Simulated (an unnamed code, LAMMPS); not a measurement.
# Liquid (Cs,Li)(Br,Cl) at 1000 K (118 atoms): cost and accuracy of settings, part 2 of 3

Aim: see how far forces, energy, pressure and gap of liquid (Cs,Li)(Br,Cl) at 1000 K (118 atoms) move when the settings change, and what each change costs. A setting counts as converged where the r.m.s. difference of forces stays under 1 % of the r.m.s. force.

unnamed code; Kohn-Sham DFT, PBE, PAW (set soft_2), plane waves.

The cell: 20 Cs, 39 Li, 41 Br and 18 Cl. The starting topology of bonds comes from the classical model. The ion parameters were fitted for water, not for melts. The Brillouin zone is sampled at Γ only, in a cell whose shortest periodic width is 16 Å. Spin–orbit coupling is left out.

So far. Step 4 (Cutoff 200 eV): Forces differ from the reference by 10 meV/Å r.m.s., 3.4 % of their size, over a tolerance of 1 %; the energy by +472 meV/atom, the pressure by +0.027 GPa and the gap by +0.055 eV. The setting is coarser than the default on purpose.

### Step 5. Functional r2SCAN (500 eV)

The meta-GGA r2SCAN uses the kinetic energy density as well as the density and its gradient. Besides, the cutoff goes from 420 to 500 eV.

This step: Kohn-Sham DFT, r2SCAN, PAW (set soft_2), plane waves (unnamed code).

Input file input.yaml:

```yaml
crystal:
  lattice:
    - [16.3496, 0.0, 0.0]
    - [0.0, 16.3496, 0.0]
    - [0.0, 0.0, 16.3496]
  atoms:
    [... the 118 atom lines of step 3 ...]
kpoints:
  mp_grid: { grid: [1, 1, 1] }
hamiltonian:
  xc: r2scan
scf:
  occupations: { method: gaussian, width: 0.025 }
output:
  forces: true
  stress: true
  populations: intrinsic
  dos:
    method: { smearing: { sigma: 0.15 } }
    de: 0.1
    projected: { site_lists: { Br: [Br], Cl: [Cl], Cs: [Cs], Li: [Li] } }
  eigenvalues: true
```

Command:

```bash
dft run input.yaml --threads 8 --pin off --max-ram 15872MiB --backend cpu --events-out ev --progress --plain --runs-dir out
```

Numbers of over 12 decimals in the logs are rounded to 6 here.

Log:

```text
[...]
Crystal: 118 atoms, lattice volume = 4370.402 Å³
Basis set: ecut = 500 eV, 110843 PW (Γ), exchange–correlation on 480×480×480 points (64 copies of the dense FFT grid, shifted against one another)
Bands: 473, of which v1, the nominal top of the filled ones, is band 355 counted from 1 (354 counted from 0)
Symmetry: 1 space group operations
[...]
k-points: 1
[...]
SCF iter   1: F=—  HF=-255935.685480 eV  |F-HF|=—  |Δ(HF+E_count)|=         —  Δρ=2.70e-3  dr2=4.08e-1  dr2_τ=1.50e-1  ethr=1.77e-3  ⟨swp⟩=8.0  Hψ=2408  notcnv=0  defer=45
[...]
SCF iter   7: F=—  HF=-255936.847924 eV  |F-HF|=—  |Δ(HF+E_count)|=   6.59e-6  Δρ=1.40e-6  dr2=1.96e-7  dr2_τ=1.08e-8  ethr=2.59e-10  ⟨swp⟩=2.0  Hψ=676  notcnv=0  defer=111
SCF iter   8: F=-255936.847925 eV  HF=-255936.847925 eV  |F-HF|=6.52e-8  |Δ(HF+E_count)|=   7.88e-7  Δρ=4.42e-7  dr2=1.81e-8  dr2_τ=1.30e-9  ethr=1.41e-11  ⟨swp⟩=19.0  Hψ=3054  notcnv=0
SCF 1 converged in 8 iterations: F = -255936.847925 eV  dr2 = 1.81e-8
[...]
SCF converged after 8 iterations
Free energy (F): -255936.847925 eV
[...]
Internal energy: -255936.847925 eV  (E = F + TS)
E sigma→0 (E₀):  -255936.847925 eV
Fermi energy:    2.268500 eV
[...]
Σ components = -255936.847925   (vs F -255936.847925, Δ=0.00e0)
--- Forces (eV/Å), atoms counted from 1 ---
  atom   1  Cs    -0.47137837     0.13408184    -0.71515336
  atom   2  Cs     0.04302532     0.52949040    -0.02533205
  atom   3  Cs     0.30662816    -0.68631043    -0.13184477
  atom   4  Cs    -1.48254409     0.40943062     0.20477690
[...]
atom 118  Cl    -0.26805338    -0.19125222     0.12369451
  max |Σ_I F_I| component: 5.14e-5 eV/Å
--- Stress (GPa, compression-positive) ---
       -0.218628      -0.012842       0.028437
       -0.012839      -0.654143      -0.312761
        0.028436      -0.312762      -0.391848
  P = ⅓ Tr σ = -0.4215 GPa (-4.215 kbar)
--- Band table (eV) ---
[...]
--- intrinsic populations: 118 sites ---
  site symbol       q [e]
     0     Cs      8.1847
     1     Cs      8.1707
     2     Cs      8.1674
[...]
117     Cl      7.7764
  spilling = 0.000000 (of n_electrons = 710.000000)
```

Wall time 2.9 min (8 threads of Arm Neoverse N1, shared host); peak memory 11 GiB; 22 min of CPU time.

Forces differ from the reference by 22 meV/Å r.m.s., 7.1 % of their size; the pressure by -0.28 GPa and the gap by +0.59 eV. It took 2.9 min and 8 cycles; the reference's time can't be set against it, since the two runs asked for unlike analyses.

### Step 6. Support functions high

With localised support functions most steps grow linearly with size, though the diagonalisation grows faster unless the density matrix is cut; this run measures error and cost at this size.

This step: Kohn-Sham DFT, PBE, PAW (set soft_2), localised support functions (high) (unnamed code).

input.yaml, the sections that differ from step 5:

```yaml
hamiltonian:
  xc: pbe
scf:
  occupations: { method: gaussian, width: 0.025 }
  eigensolver: { kind: { support_functions: { accuracy: high } } }
  mixing: { beta: 0.4 }
  max_iter: 150
output:
  forces: true
  stress: true
  populations: true
  dos:
    method: { smearing: { sigma: 0.15 } }
    de: 0.1
    projected: { site_lists: { Br: [Br], Cl: [Cl], Cs: [Cs], Li: [Li] } }
  eigenvalues: true
# crystal, kpoints: as in step 5
```

Log:

```text
Warning: scf.eigensolver.kind.support_functions: disabling space-group detection — the functions' gradient is summed over unrotated k-points, so no spatial operation reduces the k-mesh or symmetrises the density; time reversal is kept, so that k and −k are solved as one point where they differ and the mesh holds both, and exact exchange and, on two spinor components, a DFT+U term hold to it where the run has them: [...]
settings of this run that can trade accuracy for cost: scf.eigensolver.kind.support_functions [...]
[...]
Crystal: 118 atoms, lattice volume = 4370.402 Å³
Basis set: ecut = 420 eV, 85471 PW (Γ), exchange–correlation on 240×240×240 points (8 copies of the dense FFT grid, shifted against one another)
Bands: 426, of which v1, the nominal top of the filled ones, is band 355 counted from 1 (354 counted from 0)
Symmetry: 1 space group operations
k-points: 1
[...]
SCF iter   1: F=—  HF=-255131.969536 eV  |F-HF|=—  |Δ(HF+E_count)|=         —  Δρ=2.05e-2  dr2=4.99e1  ethr=1.00e-1
[...]
SCF iter  22: F=—  HF=-255125.540645 eV  |F-HF|=—  |Δ(HF+E_count)|=   3.63e-4  Δρ=1.48e-6  dr2=1.50e-7  ethr=1.13e-11  κ⁻¹=1.1e-4(r=7)
SCF iter  23: F=-255125.540840 eV  HF=-255125.540841 eV  |F-HF|=9.12e-8  |Δ(HF+E_count)|=   1.95e-4  Δρ=1.55e-6  dr2=1.70e-7  ethr=1.13e-11
SCF 1 converged in 23 iterations: F = -255125.542686 eV  dr2 = 1.70e-7
[...]
output.dos: on the support functions the solved levels are converged up to 3.665 eV from the Fermi level, so that the curves end at 2.814 eV, below the run's highest bands: a larger scf.n_extra_bands or scf.max_iter (beside forces or a stress its default or more) can extend them
SCF converged after 23 iterations
Stability not checked: this state was not tested for a lower state beside it, because the mixer in use, unlike msr1, does not test its closes by its own steps (another_mixer; see scf.mixing.algorithm and scf.lower_state_search)
Free energy (F): -255125.542686 eV
[...]
Internal energy: -255125.542686 eV  (E = F + TS)
E sigma→0 (E₀):  -255125.542686 eV
Fermi energy:    2.318338 eV
[...]
Σ components = -255125.542686   (vs F -255125.542686, Δ=0.00e0)
--- Forces (eV/Å), atoms counted from 1 ---
  atom   1  Cs    -0.39675094     0.09542149    -0.68845929
  atom   2  Cs     0.03542547     0.48633860    -0.01990080
  atom   3  Cs     0.30138720    -0.64058290    -0.13358606
  atom   4  Cs    -1.39068828     0.39744842     0.18253438
[...]
atom 118  Cl    -0.25943018    -0.18936531     0.14561097
  max |Σ_I F_I| component: 3.82e-4 eV/Å
--- Stress (GPa, compression-positive) ---
        0.058082      -0.013204       0.023688
       -0.013203      -0.359021      -0.300456
        0.023688      -0.300456      -0.124605
  P = ⅓ Tr σ = -0.1418 GPa (-1.418 kbar)
--- Band table (eV) ---
[...]
--- Löwdin populations: 118 sites ---
  site symbol       q [e]
     0     Cs      8.1958
     1     Cs      8.1888
     2     Cs      8.1834
[...]
117     Cl      7.6967
  spilling = 0.005523 (of n_electrons = 710.000000)
[...]
```

Run time: 21 min. Hardware: 8 threads; peak memory 11 GiB; 1.7 h of CPU time.

The program notes that the band table was not solved further than the SCF left it and it switched symmetry off.

Keys that differ from the reference: support_functions.accuracy = "high", scf.max_iter = 150 and scf.mixing.beta = 0.4.

Forces differ from the reference by 0.052 meV/Å r.m.s., 0.017 % of their size, well within a tolerance of 1 %; the energy by -0.33 meV/atom. It took 21 min and 23 cycles; the reference's time can't be set against it, since the two runs asked for unlike analyses.

### Step 7. Support functions medium

With localised support functions most steps grow linearly with size, though the diagonalisation grows faster unless the density matrix is cut; this run measures error and cost at this size.

This step: Kohn-Sham DFT, PBE, PAW (set soft_2), localised support functions (medium) (unnamed code).

input.yaml, the sections that differ from step 6:

```yaml
scf:
  occupations: { method: gaussian, width: 0.025 }
  eigensolver: { kind: { support_functions: { accuracy: medium } } }
  mixing: { beta: 0.4 }
  max_iter: 150
output:
  forces: true
  stress: true
  populations: true
  dos:
    method: { smearing: { sigma: 0.08 } }
    de: 0.1
    projected: { site_lists: { Br: [Br], Cl: [Cl], Cs: [Cs], Li: [Li] } }
  eigenvalues: true
# crystal, kpoints, hamiltonian: as in step 6
```

Log:

```text
[...]
Crystal: 118 atoms, lattice volume = 4370.402 Å³
Basis set: ecut = 420 eV, 85471 PW (Γ), exchange–correlation on 240×240×240 points (8 copies of the dense FFT grid, shifted against one another)
Bands: 426, of which v1, the nominal top of the filled ones, is band 355 counted from 1 (354 counted from 0)
Symmetry: 1 space group operations
k-points: 1
[...]
SCF iter   1: F=—  HF=-255131.573775 eV  |F-HF|=—  |Δ(HF+E_count)|=         —  Δρ=2.05e-2  dr2=4.99e1  ethr=1.00e-1
[...]
SCF iter  16: F=—  HF=-255125.525379 eV  |F-HF|=—  |Δ(HF+E_count)|=   6.72e-4  Δρ=5.57e-6  dr2=3.37e-6  ethr=1.48e-9  κ⁻¹=2.5e-5(r=7)
SCF iter  17: F=-255125.525930 eV  HF=-255125.525930 eV  |F-HF|=1.31e-7  |Δ(HF+E_count)|=   5.51e-4  Δρ=3.67e-6  dr2=1.43e-6  ethr=4.75e-10
SCF 1 converged in 17 iterations: F = -255125.542127 eV  dr2 = 1.43e-6
[...]
SCF converged after 17 iterations
[...]
Free energy (F): -255125.542127 eV
[...]
Internal energy: -255125.542127 eV  (E = F + TS)
E sigma→0 (E₀):  -255125.542127 eV
Fermi energy:    2.318545 eV
[...]
Σ components = -255125.542127   (vs F -255125.542127, Δ=0.00e0)
--- Forces (eV/Å), atoms counted from 1 ---
  atom   1  Cs    -0.39693148     0.09539621    -0.68829316
  atom   2  Cs     0.03565333     0.48616047    -0.02010510
  atom   3  Cs     0.30139005    -0.64058369    -0.13340112
  atom   4  Cs    -1.39064257     0.39756852     0.18260072
[...]
atom 118  Cl    -0.25943178    -0.18927578     0.14573720
  max |Σ_I F_I| component: 3.58e-3 eV/Å
--- Stress (GPa, compression-positive) ---
        0.059418      -0.013197       0.023682
       -0.013196      -0.357724      -0.300483
        0.023682      -0.300483      -0.123229
  P = ⅓ Tr σ = -0.1405 GPa (-1.405 kbar)
--- Band table (eV) ---
[...]
--- Löwdin populations: 118 sites ---
  site symbol       q [e]
     0     Cs      8.1959
     1     Cs      8.1889
     2     Cs      8.1835
[...]
117     Cl      7.6967
  spilling = 0.005521 (of n_electrons = 710.000000)
[...]
```

It took 3.9 min on 8 threads; peak memory 5.1 GiB; 30 min of CPU time.

Keys that differ from the reference: support_functions.accuracy = "medium", scf.max_iter = 150 and scf.mixing.beta = 0.4.

Forces differ from the reference by 0.19 meV/Å r.m.s., 0.063 % of their size, well within a tolerance of 1 %; the energy by -0.33 meV/atom. It took 3.9 min and 17 cycles; the reference's time can't be set against it, since the two runs asked for unlike analyses.

### Step 8. Another setting: basis.ecutwfc = "300 eV" and scf.algorithm = "direct_min"

Changed here: basis.ecutwfc = "300 eV" and scf.algorithm = "direct_min".

This step: Kohn-Sham DFT, PBE, PAW (set soft_2), plane waves (unnamed code).

input.yaml, the sections that differ from step 7:

```yaml
scf:
  occupations: { method: gaussian, width: 0.025 }
  algorithm: direct_min
output:
  forces: true
  stress: true
  populations: true
  dos:
    method: { smearing: { sigma: 0.1 } }
    de: 0.1
    projected: { site_lists: { Br: [Br], Cl: [Cl], Cs: [Cs], Li: [Li] } }
  eigenvalues: true
basis:
  ecutwfc: "300 eV"
# crystal, kpoints, hamiltonian: as in step 7
```

Log:

```text
[...]
Crystal: 118 atoms, lattice volume = 4370.402 Å³
Basis set: ecut = 300 eV, 51627 PW (Γ), exchange–correlation on 192×192×192 points (8 copies of the dense FFT grid, shifted against one another)
Bands: 473, of which v1, the nominal top of the filled ones, is band 355 counted from 1 (354 counted from 0)
Symmetry: 1 space group operations
[...]
k-points: 1
[...]
SCF iter   1: F=—  HF=-255124.159852 eV  |F-HF|=—  |Δ(HF+E_count)|=         —  Δρ=9.45e-4  dr2=8.84e-2  ethr=1.77e-3  ⟨swp⟩=15.0  Hψ=2665  notcnv=0
[...]
SCF iter   4: F=—  HF=-255124.203435 eV  |F-HF|=—  |Δ(HF+E_count)|=   1.80e-3  Δρ=3.67e-5  dr2=2.00e-4  ethr=1.77e-8  ⟨swp⟩=6.0  Hψ=2130  notcnv=0  defer=6
eigensolver tolerance schedule calibrated: the retry pair's looser diagonalisation under-reported the residual by θ = 0.37 (0.23/decade); ethr = c·dr2/N_el runs at the constant in force after the calibration composes with the one it found (an armed cap, an earlier calibration), c = 1.9e-2
SCF iter   5: F=—  HF=-255124.203372 eV  |F-HF|=—  |Δ(HF+E_count)|=   6.21e-5  Δρ=1.06e-5  dr2=1.11e-5  ethr=5.42e-9  ⟨swp⟩=6.0  Hψ=1190  notcnv=0  defer=4
[...]
SCF iter   7: F=-255124.203369 eV  HF=-255124.203369 eV  |F-HF|=1.68e-8  |Δ(HF+E_count)|=   1.54e-7  Δρ=4.55e-7  dr2=2.05e-8  ethr=1.31e-11  ⟨swp⟩=5.0  Hψ=1203  notcnv=0  defer=2
SCF 1 converged in 7 iterations: F = -255124.203369 eV  dr2 = 2.05e-8
  Residual-converged pass: ⟨swp⟩=2.0  Hψ=819  notcnv=0  max |occ|·‖R‖ = 5.5e-6 eV (tolerance 6.7e-6 eV)  dr2=2.10e-8  dr2_onsite=2.30e-10  max |Δocc| = 0.0e0
[...]
SCF converged after 7 iterations
[...]
Free energy (F): -255124.203369 eV
[...]
Internal energy: -255124.203369 eV  (E = F + TS)
E sigma→0 (E₀):  -255124.203369 eV
Fermi energy:    2.319672 eV
[...]
--- Forces (eV/Å), atoms counted from 1 ---
  atom   1  Cs    -0.39649486     0.09562152    -0.68919767
  atom   2  Cs     0.03556394     0.48613455    -0.01969049
  atom   3  Cs     0.30166246    -0.64073075    -0.13381545
  atom   4  Cs    -1.39112675     0.39752153     0.18235457
  atom   5  Cs     0.02612564     0.13539751    -0.37614253
  atom   6  Cs     0.14687692     0.34979625    -0.16802383
  atom   7  Cs    -0.52589349     0.08537735    -0.02266587
  atom   8  Cs    -0.51645271     0.35946080    -0.31297521
  atom   9  Cs     0.00766675     0.23733498     0.03872808
  atom  10  Cs     0.43688486    -0.00199304    -0.27371656
  atom  11  Cs     0.02370376    -0.05120941     0.41160466
  atom  12  Cs     0.37983637     0.26641289     0.59875581
  atom  13  Cs    -0.13610295    -0.10250069    -0.01044458
  atom  14  Cs    -0.05797572    -0.18488845    -0.50039213
[...]
atom 117  Cl     0.39180787    -0.10345113     0.41093099
  atom 118  Cl    -0.25914305    -0.18936736     0.14524171
  max |Σ_I F_I| component: 5.88e-5 eV/Å
--- Stress (GPa, compression-positive) ---
        0.056626      -0.013246       0.023778
       -0.013246      -0.360095      -0.300743
        0.023778      -0.300743      -0.125967
  P = ⅓ Tr σ = -0.1431 GPa (-1.431 kbar)
--- Band table (eV) ---
[...]
--- Löwdin populations: 118 sites ---
  site symbol       q [e]
     0     Cs      8.1962
     1     Cs      8.1891
     2     Cs      8.1836
[...]
117     Cl      7.6968
  spilling = 0.005519 (of n_electrons = 710.000000)
```

It took 5 min on 8 threads; peak memory 4.2 GiB; 26 min of CPU time.

Forces differ from the reference by 0.51 meV/Å r.m.s., 0.17 % of their size, well within a tolerance of 1 %; the energy by +11 meV/atom. It took 5 min and 7 cycles; the reference's time can't be set against it, since the two runs asked for unlike analyses.

### Step 9. What each setting buys

Differences are against the plane-wave reference (Kohn-Sham DFT, PBE, PAW (set soft_2), plane waves), whose r.m.s. force component is 0.307 eV/Å. Energies are set beside the reference only for runs with its functional, potentials and electron count. The program adds a Pulay correction for the finite basis to its stress, so pressure follows the cutoff otherwise than in a code without one. Times are for 8 threads of Arm Neoverse N1, shared host. The reference's time includes grids, which some other runs skip.

| run | Δ force, r.m.s. (meV/Å) | share of r.m.s. force (%) | Δ energy (meV/atom) | Δ pressure (GPa) | Δ gap (eV) | cycles | time | host memory (GiB) |
| --- | --- | --- | --- | --- | --- | --- | --- | --- |
| reference | - | - | - | - | - | 8 | 97 s | 5.7 |
| cutoff 200 eV | 10.4 | 3.39 | 472 | 0.0271 | 0.0546 | 8 | 38 s | 2.2 |
| functional r2SCAN (500 eV) | 21.8 | 7.10 | - | -0.281 | 0.588 | 8 | 2.9 min | 11 |
| support functions high | 0.052 | 0.017 | -0.333 | -8.0e-4 | -3.0e-4 | 23 | 21 min | 11 |
| support functions medium | 0.194 | 0.0631 | -0.328 | 6.0e-4 | -6.0e-4 | 17 | 3.9 min | 5.1 |
| basis.ecutwfc = "300 eV" and scf.algorithm = "direct_min" | 0.507 | 0.165 | 11.0 | -0.0021 | 0.0022 | 7 | 5 min | 4.2 |

[end of part 2 of 3]

[Logs are printed without paths, hosts, clocks, repeated set-up lines and the standing remarks that a program may print on its own settings, such as how far it seeks lower states.]

[Hosts, paths, dates, database ids (printed as entryN), source tags and the programs' standing remarks are cut or masked in the printed files.]
